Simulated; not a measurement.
# A breaking trace: S, between Cu (111) faces with pyramids, part 5 of 5

Aim: conductance and force as the electrodes are drawn apart.

DFT PBE, plane waves, PAW; relaxation of a junction, electrodes held but for their tips (the session's first sound run).

So far, conductance of the junction (G₀): step 3 (transmission, displacement 0 Å) 0.718; step 5 (displacement 0.4 Å) 0.687; step 7 (displacement 0.8 Å) 0.653; step 9 (displacement 1.2 Å) 0.446.

**12. Transmission between the leads, displacement 1.7 Å**

This step: DFT PBE, plane waves, PAW; transmission of a junction between electrodes.

The transmission is computed for this geometry in the same way.

The input, input.yaml:

```yaml
crystal:
  lattice:
    - [7.7003928471, 0.0, 0.0]
    - [3.8501964236, 6.6687358247, 0.0]
    - [0.0, 0.0, 24.8190238876]
  atoms:
    - { symbol: Cu, position: [0.722222222, 0.722222222, 0.0] }
    - { symbol: Cu, position: [0.722222222, 0.055555556, 0.0] }
    - { symbol: Cu, position: [0.722222222, 0.388888889, 0.0] }
    - { symbol: Cu, position: [0.055555556, 0.722222222, 0.0] }
    - { symbol: Cu, position: [0.0555555557, 0.0555555557, 0.0] }
    - { symbol: Cu, position: [0.0555555557, 0.3888888887, 0.0] }
    - { symbol: Cu, position: [0.388888889, 0.722222222, 0.0] }
    - { symbol: Cu, position: [0.3888888887, 0.0555555557, 0.0] }
    - { symbol: Cu, position: [0.388888889, 0.388888889, 0.0] }
    - { symbol: Cu, position: [0.8333333333, 0.8333333333, 0.084442542] }
    - { symbol: Cu, position: [0.833333333, 0.166666667, 0.084442542] }
    - { symbol: Cu, position: [0.833333333, 0.5, 0.084442542] }
    - { symbol: Cu, position: [0.166666667, 0.833333333, 0.084442542] }
    - { symbol: Cu, position: [0.1666666667, 0.1666666667, 0.084442542] }
    - { symbol: Cu, position: [0.166666667, 0.5, 0.084442542] }
    - { symbol: Cu, position: [0.5, 0.833333333, 0.084442542] }
    - { symbol: Cu, position: [0.5, 0.166666667, 0.084442542] }
    - { symbol: Cu, position: [0.5, 0.5, 0.084442542] }
    - { symbol: Cu, position: [0.9444444443, 0.9444444443, 0.168885085] }
    - { symbol: Cu, position: [0.944444444, 0.277777778, 0.168885085] }
    - { symbol: Cu, position: [0.9444444443, 0.6111111113, 0.168885085] }
    - { symbol: Cu, position: [0.277777778, 0.944444444, 0.168885085] }
    - { symbol: Cu, position: [0.277777778, 0.277777778, 0.168885085] }
    - { symbol: Cu, position: [0.277777778, 0.611111111, 0.168885085] }
    - { symbol: Cu, position: [0.6111111113, 0.9444444443, 0.168885085] }
    - { symbol: Cu, position: [0.611111111, 0.277777778, 0.168885085] }
    - { symbol: Cu, position: [0.611111111, 0.611111111, 0.168885085] }
    - { symbol: Cu, position: [0.3926690826, 0.3926690826, 0.2479425568] }
    - { symbol: Cu, position: [0.7146618348, 0.3926690826, 0.2479425568] }
    - { symbol: Cu, position: [0.3926690826, 0.7146618348, 0.2479425568] }
    - { symbol: Cu, position: [0.5, 0.5, 0.4208732061] }
    - { symbol: S, position: [0.5, 0.5, 0.5039244336] }
    - { symbol: Cu, position: [0.5, 0.5, 0.5879637352] }
    - { symbol: Cu, position: [0.6083782141, 0.6083782141, 0.6666631151] }
    - { symbol: Cu, position: [0.2832435717, 0.6083782141, 0.6666631151] }
    - { symbol: Cu, position: [0.6083782141, 0.2832435717, 0.6666631151] }
    - { symbol: Cu, position: [0.388888889, 0.388888889, 0.746672373] }
    - { symbol: Cu, position: [0.388888889, 0.722222222, 0.746672373] }
    - { symbol: Cu, position: [0.3888888887, 0.0555555557, 0.746672373] }
    - { symbol: Cu, position: [0.722222222, 0.388888889, 0.746672373] }
    - { symbol: Cu, position: [0.722222222, 0.722222222, 0.746672373] }
    - { symbol: Cu, position: [0.722222222, 0.055555556, 0.746672373] }
    - { symbol: Cu, position: [0.0555555557, 0.3888888887, 0.746672373] }
    - { symbol: Cu, position: [0.055555556, 0.722222222, 0.746672373] }
    - { symbol: Cu, position: [0.0555555557, 0.0555555557, 0.746672373] }
    - { symbol: Cu, position: [0.5, 0.5, 0.831114915] }
    - { symbol: Cu, position: [0.5, 0.833333333, 0.831114915] }
    - { symbol: Cu, position: [0.5, 0.166666667, 0.831114915] }
    - { symbol: Cu, position: [0.833333333, 0.5, 0.831114915] }
    - { symbol: Cu, position: [0.8333333333, 0.8333333333, 0.831114915] }
    - { symbol: Cu, position: [0.833333333, 0.166666667, 0.831114915] }
    - { symbol: Cu, position: [0.166666667, 0.5, 0.831114915] }
    - { symbol: Cu, position: [0.166666667, 0.833333333, 0.831114915] }
    - { symbol: Cu, position: [0.1666666667, 0.1666666667, 0.831114915] }
    - { symbol: Cu, position: [0.611111111, 0.611111111, 0.915557458] }
    - { symbol: Cu, position: [0.6111111113, 0.9444444443, 0.915557458] }
    - { symbol: Cu, position: [0.611111111, 0.277777778, 0.915557458] }
    - { symbol: Cu, position: [0.9444444443, 0.6111111113, 0.915557458] }
    - { symbol: Cu, position: [0.9444444443, 0.9444444443, 0.915557458] }
    - { symbol: Cu, position: [0.944444444, 0.277777778, 0.915557458] }
    - { symbol: Cu, position: [0.277777778, 0.611111111, 0.915557458] }
    - { symbol: Cu, position: [0.277777778, 0.944444444, 0.915557458] }
    - { symbol: Cu, position: [0.277777778, 0.277777778, 0.915557458] }
kpoints:
  mp_grid: { grid: [4, 4, 1] }
scf:
  occupations: { method: fermi_dirac, width: 0.1 }
hamiltonian:
  xc: pbe
output:
  transmission:
    leads: [[54, 0]]
    e_range: [-0.42, 0.42]
    de: 0.035
    kmesh: [4, 4]
  write_potential: true
  write_density: true
  volumetric_format: npy
```

Run with:

```console
$ dft run input.yaml --threads 16 --pin off --max-ram 61440MiB --backend cuda --events-out ev --progress --plain --runs-dir out --max-vram 78GiB
```

Numbers of over 12 decimals in the logs are rounded to 6 here.

The program printed:

```text
[...]
Crystal: 63 atoms, lattice volume = 1274.504 Å³
Basis set: ecut = 420 eV, 24845 PW (Γ)
Bands: 711, of which v1, the nominal top of the filled ones, is band 592 counted from 1 (591 counted from 0)
Symmetry: 6 space group operations
[...]
k-points: 4 of 16 (time reversal used)
[...]
transmission: 124 of 124 steps passed
[...]
SCF converged after 17 iterations
[...]
--- Transmission ---
  basis      : 451 plane waves across, 31 finite elements along
  points     : 4, standing for a mesh of 4 x 4
  on the GPU : 4 of these points
[...]
filled         : 17.3 meV over the level at which it is neutral
    channels       : 7.312500e0 a spin
[...]
junction   : crystal 0 to crystal 0, -0.35 to 22.37 Å
    transmission   : 1.813522e-1 a spin
[...]
resistance     : 3.7984e-2 Ω µm² beyond half of each lead's own
```

Run time: 44 s. Hardware: 1 × NVIDIA GB200 with 16 threads of Arm Neoverse V2, shared host; peak memory 5 GiB.

Transmission, one spin against energy, zero at the Fermi level:

```csv
energy (eV),"transmission, one spin"
-0.420,0.0761
-0.385,0.0964
-0.350,0.134
-0.315,0.159
-0.280,0.128
-0.245,0.103
-0.210,0.0937
-0.175,0.0878
-0.140,0.0826
-0.105,0.0787
-0.070,0.0896
-0.035,0.131
0.000,0.181
0.035,0.204
0.070,0.219
0.105,0.238
0.140,0.260
0.175,0.287
0.210,0.317
0.245,0.349
0.280,0.380
0.315,0.411
0.350,0.444
0.385,0.469
0.420,0.493
```

The conductance is 0.170 G₀. The conductance is 0.38 times that of the last run that gave one. The lead's Hamiltonian steps by 29.8 meV, which the program calls too much for a lead. The largest term of the program's error estimate is 32 %, from the steps of its leads' Hamiltonians or their offsets.

**13. Side by side**

Times are for 1 × NVIDIA GB200 with 16 threads of Arm Neoverse V2, shared host. The series side by side:

```csv
no.,displacement (Å),conductance at 300 K (G₀),time,memory (GiB)
1,0,0.7180,34 s,4.9
2,0.4,0.6872,37 s,4.9
3,0.8,0.6533,35 s,4.9
4,1.2,0.4457,2.3 min,8.6
5,1.7,0.1704,44 s,5.0
```

The runs together. Transmission against energy, zero at the Fermi level:

```csv
energy (eV),0,0.4,0.8,1.2,1.7
-0.420,0.904,0.530,0.390,0.194,0.0761
-0.350,1.81,0.864,0.509,0.284,0.134
-0.315,2.27,1.30,0.673,0.406,0.159
-0.245,1.41,2.14,1.78,0.663,0.103
-0.175,0.865,1.04,1.34,0.327,0.0878
-0.105,0.621,0.634,0.634,0.233,0.0787
-0.070,0.599,0.705,0.768,0.258,0.0896
-0.035,0.769,0.722,0.664,0.443,0.131
0.000,0.731,0.687,0.645,0.478,0.181
0.070,0.693,0.647,0.605,0.489,0.219
0.105,0.666,0.608,0.555,0.509,0.238
0.175,0.589,0.507,0.443,0.541,0.287
0.245,0.509,0.424,0.368,0.540,0.349
0.315,0.444,0.368,0.324,0.505,0.411
0.350,0.423,0.352,0.313,0.488,0.444
0.420,0.384,0.326,0.296,0.457,0.493
```

**14. Summary of results**

```
conductance at 0 Å                                              : 0.718 G₀
conductance at 0.4 Å                                            : 0.687 G₀
conductance at 0.8 Å                                            : 0.653 G₀
conductance at 1.2 Å                                            : 0.446 G₀
conductance at 1.7 Å                                            : 0.170 G₀
largest mean force between two steps, from the relaxed energies : 2.43 nN
```

Along the trace the conductance goes from 0.718 G₀ to 0.170 G₀. The mean force, from the relaxations' energies at zero smearing, peaks at 2.43 nN between 0.4 and 0.8 Å and falls to 0.67 nN by the last step, so the contact gives way after its peak, while a good part of the conductance remains. From the first step to the last, the distance that grows most is that between a tip atom and the electrode behind it, from 2.55 to 4.52 Å. Only 9 atoms are free, and every relaxation keeps 6 symmetry operations or more, which bars some slips and sideways moves. On the relaxations' thin mesh such forces are good to some tenths of a nN. Each step is relaxed from the one before without thermal motion; a real trace also samples thermal rearrangements. Transport is coherent and elastic here: the atoms are frozen, so scattering by vibrations plays no part. In 5 runs the program finds the step of the lead's Hamiltonian too large, so longer leads may change the transmission. One term of the program's error estimate for a conductance, of a junction or of the perfect wire, reaches 223 % in this session.

[Logs are printed without paths, hosts, clocks, repeated set-up lines and the standing remarks that a program may print on its own settings, such as how far it seeks lower states.]

[Hosts, paths, dates, database ids (printed as entryN), source tags and the programs' standing remarks are cut or masked in the printed files.]
